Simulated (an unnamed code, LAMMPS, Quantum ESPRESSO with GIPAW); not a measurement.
# What 11B and 27Al NMR sees in a model aluminoborate glass

The model is an aluminoborate glass of 39 atoms, Al6B6Li6O21, relaxed by DFT.

```
Al B Li O
1.0
     7.30885    0.00000    0.00000
     0.00000    7.30885    0.00000
     0.00000    0.00000    7.30885
Al B Li O
6 6 6 21
Direct
  0.67780 0.91444 0.44634
  0.78863 0.58409 0.23064
  0.23185 0.59624 0.97342
  0.33758 0.73462 0.63874
  0.12660 0.20730 0.85931
  0.98691 0.15302 0.31737
  0.10150 0.80969 0.19668
  0.30627 0.41715 0.34944
  0.54181 0.19186 0.80641
  0.79056 0.24182 0.02278
  0.97797 0.89396 0.68214
  0.64730 0.31072 0.47458
  0.05712 0.49557 0.58121
  0.68085 0.56931 0.72350
  0.31362 0.12639 0.52299
  0.49921 0.28922 0.13370
  0.40964 0.73074 0.29050
  0.52034 0.85756 0.00044
  0.00875 0.07892 0.69590
  0.29911 0.57873 0.46262
  0.44381 0.65446 0.83760
  0.32263 0.45923 0.15550
  0.36175 0.15160 0.82249
  0.63195 0.29105 0.67764
  0.00467 0.65438 0.14704
  0.11654 0.77506 0.72690
  0.14501 0.30398 0.40024
  0.75739 0.47372 0.44487
  0.96611 0.17510 0.06328
  0.47037 0.29428 0.38848
  0.65441 0.12537 0.95298
  0.65750 0.78451 0.23889
  0.11086 0.43818 0.83169
  0.73274 0.41081 0.06860
  0.80993 0.82450 0.62933
  0.25957 0.82753 0.09732
  0.04752 0.92377 0.33329
  0.45056 0.90982 0.52094
  0.75511 0.14430 0.39564
```

Atoms are numbered through the whole cell, in this order.

| atom | surroundings | further | mean bond (Å) | bridge angle (°) |
| --- | --- | --- | --- | --- |
| Al1 | Al[4] | next 3 Al, 2 B (an anion bridges three) | 1.783 | 122 |
| Al2 | Al[4] | next 2 Al, 3 B (an anion bridges three) | 1.770 | 126 |
| Al3 | Al[5] | next 3 Al, 2 B (an anion bridges three) (a shared edge) | 1.906 | 115 |
| Al4 | Al[4] | next 2 Al, 2 B | 1.751 | 131 |
| Al5 | Al[4] | next 2 Al, 3 B (an anion bridges three) | 1.787 | 136 |
| Al6 | Al[4] | next 2 Al, 4 B (an anion bridges three) | 1.776 | 136 |
| B7 | B[3] | next 3 Al (an anion bridges three) (a shared edge) | 1.372 | 111 |
| B8 | B[4] | next 3 Al, 1 B | 1.478 | 147 |
| B9 | B[3] | next 1 Al, 2 B | 1.383 | 138 |
| B10 | B[3] | next 3 Al, 1 B (an anion bridges three) | 1.386 | 128 |
| B11 | B[3] | next 3 Al | 1.377 | 130 |
| B12 | B[4] | next 3 Al, 2 B (an anion bridges three) | 1.488 | 134 |

**Question.** What NMR parameters does DFT with PBEsol give for these sites (GIPAW shieldings, PAW field gradients)?

σ_iso is given with the printed shape term taken off. C_Q is for 11B and 27Al.

| atom | σ_iso (ppm) | span (ppm) | C_Q (MHz) | η_Q |
| --- | --- | --- | --- | --- |
| Al1 | 478.5 | 18.4 | 4.88 | 0.85 |
| Al2 | 478.7 | 48.0 | 11.15 | 0.11 |
| Al3 | 517.6 | 50.7 | -10.20 | 0.95 |
| Al4 | 476.0 | 52.7 | -6.90 | 0.83 |
| Al5 | 493.0 | 95.5 | -14.18 | 0.85 |
| Al6 | 490.1 | 88.4 | -12.13 | 0.95 |
| B7 | 67.6 | 16.3 | 2.50 | 0.11 |
| B8 | 87.4 | 8.8 | -0.47 | 0.90 |
| B9 | 72.5 | 36.3 | 2.43 | 0.38 |
| B10 | 67.1 | 21.5 | 2.69 | 0.20 |
| B11 | 68.7 | 9.2 | 2.70 | 0.05 |
| B12 | 86.4 | 15.9 | -0.78 | 0.81 |

Higher coordination shields B: the mean shift (read from the shieldings) drops by 18 ppm for each further neighbour. Planar BO3 has the far larger coupling (P_Q 2.6 against 0.7 MHz), which broadens its line and pulls it towards the narrow BO4 line, the more so the weaker the magnet. Higher coordination shields Al: the mean shift (read from the shieldings) drops by 34 ppm for each further neighbour, judged on single atoms in some classes. Over the 5 sites of class Al[4], σ_iso rises with the mean bridging angle, by 1.0 ppm for each degree (correlation +0.79; few points, so a rough guide). The shares of structural units belong to this one small cell, cooled at 10 K/ps, and are not those of a real glass; strain and the lack of motion tend to raise C_Q of tetrahedral and modifier sites. The cell's shape was held, which leaves principal stresses that differ by up to 5.6 GPa. In tests on four oxide crystals this set-up gave field gradients 4 to 9 % above those of a second PAW code at oxygen, and 6 % below at Al in corundum. The response used a single k-point, (¼, ¼, ¼). In tests on three oxide cells of about 25 atoms that left errors of 1 to 3.5 ppm on Si and Al, under 1 ppm on B, Li and H and 5 to 12 ppm on O (r.m.s., against a shifted 2×2×2 mesh); other nuclei were not tested. Spans missed by up to 10 ppm on Si and Al and by tens of ppm on O, so none are given for anions.

Source: calculation with the unnamed code and Quantum ESPRESSO with GIPAW.

Measured cost of this study's runs, whether or not they are used above (Li2Al2B2O7, 39 atoms), on shared hosts:

| program | run | level | k-mesh | cutoff | hardware | wall time |
| --- | --- | --- | --- | --- | --- | --- |
| unnamed code | cell relaxation | PBEsol | 1×1×1 | 420 eV | 4 threads of Arm Neoverse V2 | 62 s |
| unnamed code | SCF and fields at the nuclei | PBEsol | 2×2×2 | 420 eV | 2 threads of Intel Xeon at 2.30GHz | 16 s |

Each time is that of one step. Some steps read the files of earlier runs, which need not all be listed here.

[Logs are printed without paths, hosts, clocks, repeated set-up lines and the standing remarks that a program may print on its own settings, such as how far it seeks lower states.]

[Hosts, paths, dates, database ids (printed as entryN), source tags and the programs' standing remarks are cut or masked in the printed files.]

[Where a shifted k mesh is named, it is that of the shielding runs; field gradients and relaxations by the unnamed code can have run on the unshifted mesh.]

[This study's Quantum ESPRESSO runs used a patched development version (8.0dev).]
